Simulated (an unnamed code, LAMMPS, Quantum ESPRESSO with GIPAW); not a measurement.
# Si14H2O29: from melt to NMR spectrum, part 2 of 3

LAMMPS, the unnamed code and Quantum ESPRESSO with GIPAW; PBE.

So far. Step 1 (Melt and quench): After the quench: 2 Li replaced by H on a nearby anion, under-bonded ones first and one H each.

### 2. Relaxing the model (continued)

Level of this step: DFT, PBE-D3(BJ), plane waves, PAW, scalar-relativistic, relaxation; PAW set soft_1 (unnamed code).

Relaxation path (22 of 23):

```
step  energy less that of the first step (eV)  largest force component (eV/Å)  pressure (GPa)  volume (Å³)
   1                                   0.0000                          3.3685            2.59       619.47
   2                                  -1.3149                          2.0633            1.22       625.24
   3                                  -2.4712                          0.4861           -0.10       625.03
   4                                  -2.6719                          0.4311           -0.03       620.82
   5                                  -2.7576                          0.3308           -0.27       618.88
   6                                  -2.9101                          0.2646           -0.08       618.17
   7                                  -3.0171                          0.2944            0.00       614.13
   8                                  -3.0644                          0.2325           -0.08       612.84
   9                                  -3.0874                          0.2121           -0.03       611.00
  10                                  -3.0992                          0.2120            0.12       611.25
  11                                  -3.1245                          0.2014           -0.04       611.36
  13                                  -3.1531                          0.1779           -0.04       613.19
  14                                  -3.1168                          1.8054           -0.25       613.65
  15                                  -3.1673                          0.2316            0.00       612.99
  16                                  -3.1785                          0.6754           -0.07       612.72
  17                                  -3.1891                          0.8000           -0.07       612.84
  18                                  -3.1903                          1.4328            0.15       613.12
  19                                  -3.2294                          0.1288            0.09       612.01
  20                                  -3.2329                          0.0957            0.06       612.23
  21                                  -3.2327                          0.0849           -0.03       613.18
  22                                  -3.2351                          0.0221            0.01       612.96
 23*                                  -3.2551                          0.0219            0.06       612.96
```

Relaxation steps marked * repeat the geometry before them on a plane-wave basis chosen anew for their cell, so energy and pressure can jump there. Other such steps can lie between the rows shown. Relaxation step 14 was tried and not accepted.

| cell as run | before | after | change |
| --- | --- | --- | --- |
| a (Å) | 8.525 | 8.737 | +2.5 % |
| b (Å) | 8.525 | 8.038 | -5.7 % |
| c (Å) | 8.525 | 8.728 | +2.4 % |
| α (°) | 90.00 | 90.42 | +0.5 % |
| β (°) | 90.00 | 90.20 | +0.2 % |
| γ (°) | 90.00 | 89.63 | -0.4 % |
| volume (Å³/atom) | 13.77 | 13.62 | -1.1 % |

The atoms that moved most (Å, as changes of fractional coordinates times the final cell):

| atom | dx | dy | dz | length |
| --- | --- | --- | --- | --- |
| H16 | -1.119 | -0.566 | -0.848 | 1.514 |
| O24 | -0.628 | 0.015 | 0.079 | 0.633 |
| O41 | 0.588 | 0.074 | -0.168 | 0.616 |
| O30 | 0.134 | -0.244 | 0.495 | 0.568 |
| O40 | 0.022 | -0.281 | 0.459 | 0.539 |
| O17 | -0.263 | -0.274 | 0.374 | 0.533 |
| H15 | -0.140 | -0.461 | -0.198 | 0.521 |
| O23 | 0.287 | -0.284 | -0.311 | 0.510 |

### 3. Field gradients

Nuclei with spin above ½ feel the field gradient, which sets the width and offset of their lines. It is a ground-state property, so one SCF run gives it.

This step: DFT, PBE, plane waves, PAW, scalar-relativistic, field gradients; PAW set soft_1, on the relaxed atoms.

input.yaml

```yaml
crystal:
  lattice:
    - [8.73704848, 0.02735142, -0.01545418]
    - [0.02735142, 8.03838722, -0.03070789]
    - [-0.01545418, -0.03070789, 8.72794534]
  atoms:
    - { symbol: Si, position: [0.2095336, 0.10397534, 0.51416375] }
    - { symbol: Si, position: [0.33925236, 0.42306153, 0.70067602] }
[... 37 atom lines left out ...]
    - { symbol: O, position: [0.51755626, 0.63745432, 0.97196867] }
    - { symbol: O, position: [0.16122631, 0.77881094, 0.89151952] }
    - { symbol: O, position: [0.23046827, 0.44442387, 0.85270658] }
    - { symbol: O, position: [0.7642131, 0.96427504, 0.43206848] }
    - { symbol: O, position: [0.77564168, 0.08866146, 0.71187632] }
    - { symbol: O, position: [0.50021041, 0.78891217, 0.43633217] }
  symmetry: { detect: false }
kpoints:
  mp_grid: { grid: [2, 2, 2] }
scf:
  occupations: { method: fixed }
hamiltonian:
  xc: pbe
  pseudopotentials: { kind: paw, frozen_core: stored, paw: { folder: soft_1 } }
output:
  forces: true
  stress: true
  efg: { quadrupole_moments_barn: { H: 0.00285783, O: -0.02558 } }
  write_density: true
  write_potential: true
  elf: true
  volumetric_format: npy
```

The run is started by

```console
> dft run input.yaml --threads 4 --pin off --max-ram 16384MiB --backend cpu --events-out ev --progress --plain --runs-dir out
```

Numbers of over 12 decimals in the logs are rounded to 6 here.

The program printed:

```text
[... set-up, SCF cycles and energies left out ...]
--- PAW observables at the nuclei: V_zz in 10²¹ V/m², potentials from the cell's mean, atoms counted from 1 ---
  atom   1  Si V_zz =    -0.643200   η = 0.3570   by run symmetry: not_imposed
            electrostatic potential = -1353.050536 V   contact ρ = none
  atom   2  Si V_zz =    -1.373233   η = 0.2186   by run symmetry: not_imposed
            electrostatic potential = -1353.104062 V   contact ρ = none
  atom   3  Si V_zz =    +1.467240   η = 0.2296   by run symmetry: not_imposed
            electrostatic potential = -1353.423749 V   contact ρ = none
  atom   4  Si V_zz =    +0.234871   η = 0.9174   by run symmetry: not_imposed
            electrostatic potential = -1353.465451 V   contact ρ = none
  atom   5  Si V_zz =    -1.069673   η = 0.4277   by run symmetry: not_imposed
            electrostatic potential = -1352.888967 V   contact ρ = none
  atom   6  Si V_zz =    +0.855021   η = 0.7961   by run symmetry: not_imposed
            electrostatic potential = -1353.517667 V   contact ρ = none
  atom   7  Si V_zz =    +1.757396   η = 0.6150   by run symmetry: not_imposed
            electrostatic potential = -1353.519919 V   contact ρ = none
  atom   8  Si V_zz =    +0.862603   η = 0.4854   by run symmetry: not_imposed
            electrostatic potential = -1353.681032 V   contact ρ = none
  atom   9  Si V_zz =    +1.835050   η = 0.3046   by run symmetry: not_imposed
            electrostatic potential = -1353.989749 V   contact ρ = none
  atom  10  Si V_zz =    +1.000994   η = 0.5049   by run symmetry: not_imposed
            electrostatic potential = -1352.968359 V   contact ρ = none
  atom  11  Si V_zz =    +0.942889   η = 0.3077   by run symmetry: not_imposed
            electrostatic potential = -1353.193665 V   contact ρ = none
  atom  12  Si V_zz =    +1.490415   η = 0.8256   by run symmetry: not_imposed
            electrostatic potential = -1353.205768 V   contact ρ = none
  atom  13  Si V_zz =    -1.016216   η = 0.2463   by run symmetry: not_imposed
            electrostatic potential = -1353.674561 V   contact ρ = none
  atom  14  Si V_zz =    -1.224293   η = 0.8467   by run symmetry: not_imposed
            electrostatic potential = -1353.845945 V   contact ρ = none
  atom  15  H  V_zz =    +3.846852   η = 0.0688   by run symmetry: not_imposed   C_q = +0.2658 MHz
            electrostatic potential = -36.206650 V   contact ρ = none
  atom  16  H  V_zz =    +3.679617   η = 0.0876   by run symmetry: not_imposed   C_q = +0.2543 MHz
            electrostatic potential = -36.108024 V   contact ρ = none
  atom  17  O  V_zz =    +8.754011   η = 0.4340   by run symmetry: not_imposed   C_q = -5.4145 MHz
            electrostatic potential = -618.082045 V   contact ρ = none
  atom  18  O  V_zz =    +8.405429   η = 0.4098   by run symmetry: not_imposed   C_q = -5.1989 MHz
            electrostatic potential = -618.051331 V   contact ρ = none
  atom  19  O  V_zz =   +10.674462   η = 0.0460   by run symmetry: not_imposed   C_q = -6.6024 MHz
            electrostatic potential = -617.995661 V   contact ρ = none
  atom  20  O  V_zz =    +8.519144   η = 0.5795   by run symmetry: not_imposed   C_q = -5.2693 MHz
            electrostatic potential = -618.036322 V   contact ρ = none
  atom  21  O  V_zz =    +8.796124   η = 0.6731   by run symmetry: not_imposed   C_q = -5.4406 MHz
            electrostatic potential = -618.399920 V   contact ρ = none
  atom  22  O  V_zz =    +9.289225   η = 0.3853   by run symmetry: not_imposed   C_q = -5.7456 MHz
            electrostatic potential = -618.070594 V   contact ρ = none
  atom  23  O  V_zz =    +9.807025   η = 0.2397   by run symmetry: not_imposed   C_q = -6.0659 MHz
            electrostatic potential = -618.287265 V   contact ρ = none
  atom  24  O  V_zz =   +11.904315   η = 0.7119   by run symmetry: not_imposed   C_q = -7.3631 MHz
            electrostatic potential = -618.557440 V   contact ρ = none
  atom  25  O  V_zz =    +9.671529   η = 0.4114   by run symmetry: not_imposed   C_q = -5.9820 MHz
[...]
atom  26  O  V_zz =    +8.732207   η = 0.4201   by run symmetry: not_imposed   C_q = -5.4011 MHz
[...]
atom  27  O  V_zz =   +10.019628   η = 0.1872   by run symmetry: not_imposed   C_q = -6.1974 MHz
[...]
atom  28  O  V_zz =   +11.504861   η = 0.0186   by run symmetry: not_imposed   C_q = -7.1160 MHz
[...]
atom  29  O  V_zz =   +10.667916   η = 0.0452   by run symmetry: not_imposed   C_q = -6.5983 MHz
[...]
atom  30  O  V_zz =    +9.073838   η = 0.2786   by run symmetry: not_imposed   C_q = -5.6124 MHz
[...]
atom  31  O  V_zz =    +9.202312   η = 0.3164   by run symmetry: not_imposed   C_q = -5.6918 MHz
[...]
atom  32  O  V_zz =    +8.793316   η = 0.4236   by run symmetry: not_imposed   C_q = -5.4389 MHz
[...]
atom  33  O  V_zz =   +10.417558   η = 0.3513   by run symmetry: not_imposed   C_q = -6.4435 MHz
[...]
atom  34  O  V_zz =   +10.670903   η = 0.1733   by run symmetry: not_imposed   C_q = -6.6002 MHz
[...]
atom  35  O  V_zz =   +10.657005   η = 0.1925   by run symmetry: not_imposed   C_q = -6.5916 MHz
[...]
atom  36  O  V_zz =    +8.822913   η = 0.4235   by run symmetry: not_imposed   C_q = -5.4572 MHz
[...]
atom  37  O  V_zz =   +11.434974   η = 0.0759   by run symmetry: not_imposed   C_q = -7.0728 MHz
[...]
atom  38  O  V_zz =    +9.877486   η = 0.2810   by run symmetry: not_imposed   C_q = -6.1094 MHz
            electrostatic potential = -617.963217 V   contact ρ = none
  atom  39  O  V_zz =   +11.180788   η = 0.0949   by run symmetry: not_imposed   C_q = -6.9156 MHz
            electrostatic potential = -617.793814 V   contact ρ = none
  atom  40  O  V_zz =    +9.428845   η = 0.3759   by run symmetry: not_imposed   C_q = -5.8319 MHz
            electrostatic potential = -618.114410 V   contact ρ = none
  atom  41  O  V_zz =   +12.339189   η = 0.6256   by run symmetry: not_imposed   C_q = -7.6321 MHz
            electrostatic potential = -618.629322 V   contact ρ = none
  atom  42  O  V_zz =    +9.403037   η = 0.4306   by run symmetry: not_imposed   C_q = -5.8160 MHz
            electrostatic potential = -617.679051 V   contact ρ = none
  atom  43  O  V_zz =   +11.597204   η = 0.0436   by run symmetry: not_imposed   C_q = -7.1731 MHz
            electrostatic potential = -617.777073 V   contact ρ = none
  atom  44  O  V_zz =   +11.043514   η = 0.0549   by run symmetry: not_imposed   C_q = -6.8307 MHz
            electrostatic potential = -617.964863 V   contact ρ = none
  atom  45  O  V_zz =   +11.370211   η = 0.0552   by run symmetry: not_imposed   C_q = -7.0327 MHz
            electrostatic potential = -618.003610 V   contact ρ = none
--- Band table (eV; the first three rows and the last of 8) ---
[...]
```

The job ended after 30 s (4 threads of Arm Neoverse V1, shared host; peak memory 2.2 GiB).

The largest coupling is 7.6 MHz, on O41 (Si-OH).

Valence density in the ab plane at fractional z = 0.882, with atoms of Si and H and O within 0.2 Å of it. It is the smooth field of the valence electrons, not physical close to the nuclei.

Values in e/Å³, 12 rows by 16 columns, each cell a mean:
```
0.1 0.1 0.1 0.1 0.0 0.0 0.0 0.2 2.1 5.0 2.0 0.4 0.4 1.3 1.3 0.4
0.2 0.5 1.5 1.0 0.1 0.0 0.0 0.1 0.6 1.3 0.6 0.2 0.5 2.8 3.7 0.8
0.2 1.5 5.9 3.8 0.4 0.0 0.0 0.1 0.1 0.1 0.1 0.1 0.1 0.7 0.9 0.3
0.1 0.5 2.0 1.6 0.2 0.0 0.1 0.2 0.5 0.3 0.2 0.1 0.0 0.1 0.1 0.0
0.0 0.1 0.3 0.4 0.1 0.0 0.1 0.4 0.9 0.6 0.3 0.2 0.2 0.1 0.0 0.0
0.0 0.0 0.3 1.2 0.9 0.2 0.1 0.1 0.4 0.3 0.3 1.2 2.9 1.3 0.2 0.0
0.0 0.1 0.9 4.4 3.4 0.5 0.1 0.1 0.2 0.2 0.4 1.7 5.4 2.5 0.3 0.0
0.1 0.1 0.4 1.4 1.1 0.2 0.1 0.1 0.2 0.1 0.1 0.3 0.8 0.5 0.1 0.1
0.0 0.0 0.1 0.1 0.1 0.1 0.0 0.0 0.0 0.0 0.0 0.1 0.1 0.1 0.0 0.0
0.0 0.0 0.0 0.0 0.0 0.0 0.0 0.0 0.0 0.0 0.0 0.1 0.2 0.1 0.0 0.0
0.0 0.0 0.0 0.0 0.0 0.0 0.0 0.0 0.1 0.1 0.1 0.2 0.3 0.2 0.1 0.0
0.0 0.0 0.0 0.0 0.0 0.0 0.0 0.1 0.6 1.4 0.8 0.3 0.2 0.3 0.2 0.1
```
Columns run along a (8.7 Å), rows up along b (8.0 Å). Atoms in or near the plane, at fractional coordinates: Si at (0.75, 0.02), H at (0.18, 0.66), O at (0.78, 0.47), O at (0.16, 0.78).

Electrostatic potential energy in the ab plane at fractional z = 0.882, with atoms of Si and H and O within 0.2 Å of it. With pseudopotentials it is smooth inside the atoms' cores, unlike the true potential.

Values in eV, 12 rows by 16 columns, each cell a mean:
```
  6   7   8   9  10  10   9   9 -14 -32 -19 -22 -25 -18  -8   5
  3   2  -8   0  10  10   9   8   2  -6   2   3   1 -23 -28  -2
  3  -9 -33 -25   8   9   9   7   7   7   7   8   8   3   0   5
  6   3 -21 -18   7   9   9   7   4   2   2   5   8   9   9   7
  8   6  -3  -4   7   8   8   6  -4 -20 -23  -5   6   9   9   9
  8   8   5  -5  -2   7   8   6  -6 -29 -30 -18 -20  -5   9   9
  9   8  -2 -31 -27   3   7   7   3  -7  -9 -14 -32 -18   7   8
  8   7   3  -9  -5   5   7   8   8   7   6   6   0   3   6   8
  8   8   6   5   6   7   8   9   9   9   8   8   7   6   6   8
  9   8   8   8   8   9   9  10  10   9   7   6   5   6   7   8
  8   9   9   9   9  10  10  10   9   8   1 -13 -17  -3   5   8
  8   8   9   9   9  10  10  10   4  -8 -12 -26 -17 -21   3   7
```
Columns run along a (8.7 Å; values clipped at the 3rd and 97th percentile), rows up along b (8.0 Å). Atoms in or near the plane, at fractional coordinates: Si at (0.75, 0.02), H at (0.18, 0.66), O at (0.78, 0.47), O at (0.16, 0.78).

### 4. Ground state in pw.x

gipaw.x reads the ground state of pw.x, so the SCF is repeated there with files that carry the core reconstruction and a tight threshold. One k-point at (¼, ¼, ¼) stands for the zone, which converges faster than Γ at the same cost.

A patched development version of Quantum ESPRESSO. The PAW files were made with ld1.x from the pslibrary 1.0.0 recipes, with GIPAW reconstruction switched on.

scf.in

```
&control
  calculation = 'scf'
  prefix = 'x'
  outdir = './tmp/'
  pseudo_dir = './'
/
&system
  ibrav = 0
  nat = 45
  ntyp = 3
  ecutwfc = 50
  ecutrho = 330
  nbnd = 116
  nosym = .true.
/
&electrons
  conv_thr = 1.0d-09
  mixing_beta = 0.7
  electron_maxstep = 100
/
ATOMIC_SPECIES
  Si 28.085 Si.pbe-n-kjpaw_psl.1.0.0-gipaw.UPF
  H 1.008 H.pbe-kjpaw_psl.1.0.0-gipaw.UPF
  O 15.999 O.pbe-n-kjpaw_psl.1.0.0-gipaw.UPF
CELL_PARAMETERS angstrom
  8.73704848 0.02735142 -0.01545418
  0.02735142 8.03838722 -0.03070789
  -0.01545418 -0.03070789 8.72794534
ATOMIC_POSITIONS crystal
  Si 0.20953360 0.10397534 0.51416375
  Si 0.33925236 0.42306153 0.70067602
  Si 0.20343818 0.36806708 0.02304317
  Si 0.25862196 0.04572321 0.15752529
  Si 0.83888484 0.11067059 0.53913376
  Si 0.12024606 0.59841916 0.26204482
  Si 0.53143942 0.82282793 0.04915964
  Si 0.83688293 0.34515040 0.03594013
  Si 1.02902654 0.82880349 0.01315706
  Si 0.67180200 0.80190507 0.36919351
  Si 0.83518978 0.45007464 0.36968217
  Si 0.33077739 0.76287590 0.50530070
  Si 0.75092274 0.01597124 0.88242219
  Si 0.61994283 0.54880203 0.83629857
  H 0.17877540 0.66238680 0.86400230
  H 0.71855041 0.64778998 0.62121360
  O 0.51586038 0.40002951 0.75818685
  O 0.24844639 0.49776639 0.16096468
  O 0.02160030 0.33481011 1.03450144
  O 0.30500677 0.20036341 0.04591369
  O 0.57869470 0.94886617 0.91228421
  O 0.77062501 0.40895305 0.19994164
  O 0.87292077 0.86856055 0.92046349
  O 0.66510070 0.68918194 0.71246991
  O 0.28117580 0.93557214 0.59132917
  O 0.08581267 0.99137594 0.11041293
  O 0.66258406 0.81256629 0.18396283
  O 0.28208532 0.26685277 0.59880853
  O 0.25961685 0.11183100 0.33430948
  O 0.77130099 0.16123911 1.01002125
  O 0.77790636 0.46793891 0.90169358
  O 0.02161881 0.47143205 0.36929523
  O 0.76080893 0.62939292 0.42504310
  O 0.37647069 0.89196996 0.12951620
  O 0.78920878 0.29905017 0.48407996
  O 0.99891597 0.68590322 0.14362131
  O 0.02463421 0.09953334 0.53310920
  O 0.20540380 0.73509115 0.36802034
  O 0.32191924 0.59937571 0.61236856
  O 0.51755626 0.63745432 0.97196867
  O 0.16122631 0.77881094 0.89151952
  O 0.23046827 0.44442387 0.85270658
  O 0.76421310 0.96427504 0.43206848
  O 0.77564168 0.08866146 0.71187632
  O 0.50021041 0.78891217 0.43633217
K_POINTS crystal
  1
  0.25 0.25 0.25 1
```

The run is started by

```console
> mpirun -np 4 pw.x -in scf.in > scf.out
```

The program printed:

```text
bravais-lattice index     =            0
     lattice parameter (alat)  =      16.5107  a.u.
     unit-cell volume          =    4136.4757 (a.u.)^3
     number of atoms/cell      =           45
     number of atomic types    =            3
     number of electrons       =       232.00
     number of Kohn-Sham states=          116
     kinetic-energy cutoff     =      50.0000  Ry
     charge density cutoff     =     330.0000  Ry
     scf convergence threshold =      1.0E-09
     mixing beta               =       0.7000
     number of iterations used =            8  plain     mixing
     Exchange-correlation= SLA-PW-PBX-PBC
                           (   1   4   3   4   0   0   0)
[...]
Si                4.00    28.08500     Si( 1.00)
     H                 1.00     1.00800     H ( 1.00)
     O                 6.00    15.99900     O ( 1.00)

     No symmetry found
[...]
number of k points=     1
[...]
Dense  grid:   418729 G-vectors     FFT dimensions: (  96,  90,  96)

     Smooth grid:   197595 G-vectors     FFT dimensions: (  75,  72,  75)

     Check: negative core charge=   -0.000003

     Initial potential from superposition of free atoms

     starting charge     231.9921, renormalised to     232.0000
     Starting wfcs are  174 randomized atomic wfcs

     Self-consistent Calculation

     iteration #  1     ecut=    50.00 Ry     beta= 0.70
     Davidson diagonalization with overlap
     ethr =  1.00E-02,  avg # of iterations =  2.0

     total energy              =   -1859.38286246 Ry
     estimated scf accuracy    <      13.98828010 Ry

     iteration #  2     ecut=    50.00 Ry     beta= 0.70
     Davidson diagonalization with overlap
     ethr =  6.03E-03,  avg # of iterations =  8.0

     total energy              =   -1868.17669230 Ry
     estimated scf accuracy    <       5.34542597 Ry

     iteration #  3     ecut=    50.00 Ry     beta= 0.70
     Davidson diagonalization with overlap
     ethr =  2.30E-03,  avg # of iterations =  2.0

     total energy              =   -1867.86068261 Ry
     estimated scf accuracy    <       1.58620319 Ry

     iteration #  4     ecut=    50.00 Ry     beta= 0.70
     Davidson diagonalization with overlap
     ethr =  6.84E-04,  avg # of iterations =  7.0

     total energy              =   -1869.05363265 Ry
     estimated scf accuracy    <       0.46154417 Ry

     iteration #  5     ecut=    50.00 Ry     beta= 0.70
     Davidson diagonalization with overlap
     ethr =  1.99E-04,  avg # of iterations =  3.0

     total energy              =   -1869.14963184 Ry
     estimated scf accuracy    <       0.02632738 Ry

     iteration #  6     ecut=    50.00 Ry     beta= 0.70
     Davidson diagonalization with overlap
     ethr =  1.13E-05,  avg # of iterations = 10.0

     total energy              =   -1869.23028391 Ry
     estimated scf accuracy    <       0.20459225 Ry

[...]
total energy              =   -1869.23795544 Ry
[...]
iteration # 24     ecut=    50.00 Ry     beta= 0.70
     Davidson diagonalization with overlap
     ethr =  2.96E-12,  avg # of iterations =  4.0

     total energy              =   -1869.23795544 Ry
     estimated scf accuracy    <          6.0E-09 Ry

     iteration # 25     ecut=    50.00 Ry     beta= 0.70
     Davidson diagonalization with overlap
     ethr =  2.58E-12,  avg # of iterations =  2.0

     total energy              =   -1869.23795544 Ry
     estimated scf accuracy    <          2.1E-09 Ry

     iteration # 26     ecut=    50.00 Ry     beta= 0.70
     Davidson diagonalization with overlap
     ethr =  9.22E-13,  avg # of iterations =  5.0

     End of self-consistent calculation
     [one-electron energies left out]

!    total energy              =   -1869.23795544 Ry
     total all-electron energy =    -12492.639786 Ry
     estimated scf accuracy    <          1.3E-10 Ry

     The total energy is the sum of the following terms:
     one-electron contribution =    -676.83667603 Ry
     hartree contribution      =     460.93007564 Ry
     xc contribution           =    -309.68792068 Ry
     ewald contribution        =    -568.09598153 Ry
     one-center paw contrib.   =    -775.54745284 Ry

     convergence has been achieved in  26 iterations
[...]
JOB DONE.
```

(Continued in part 3 of 3.)

[Banner, clock, file and message-heading lines were taken out of the pw.x and gipaw.x logs.]

[Logs are printed without paths, hosts, clocks, repeated set-up lines and the standing remarks that a program may print on its own settings, such as how far it seeks lower states.]

[Hosts, paths, dates, database ids (printed as entryN), source tags and the programs' standing remarks are cut or masked in the printed files.]

[Where a shifted k mesh is named, it is that of the shielding runs; field gradients and relaxations by the unnamed code can have run on the unshifted mesh.]

[This study's Quantum ESPRESSO runs used a patched development version (8.0dev).]
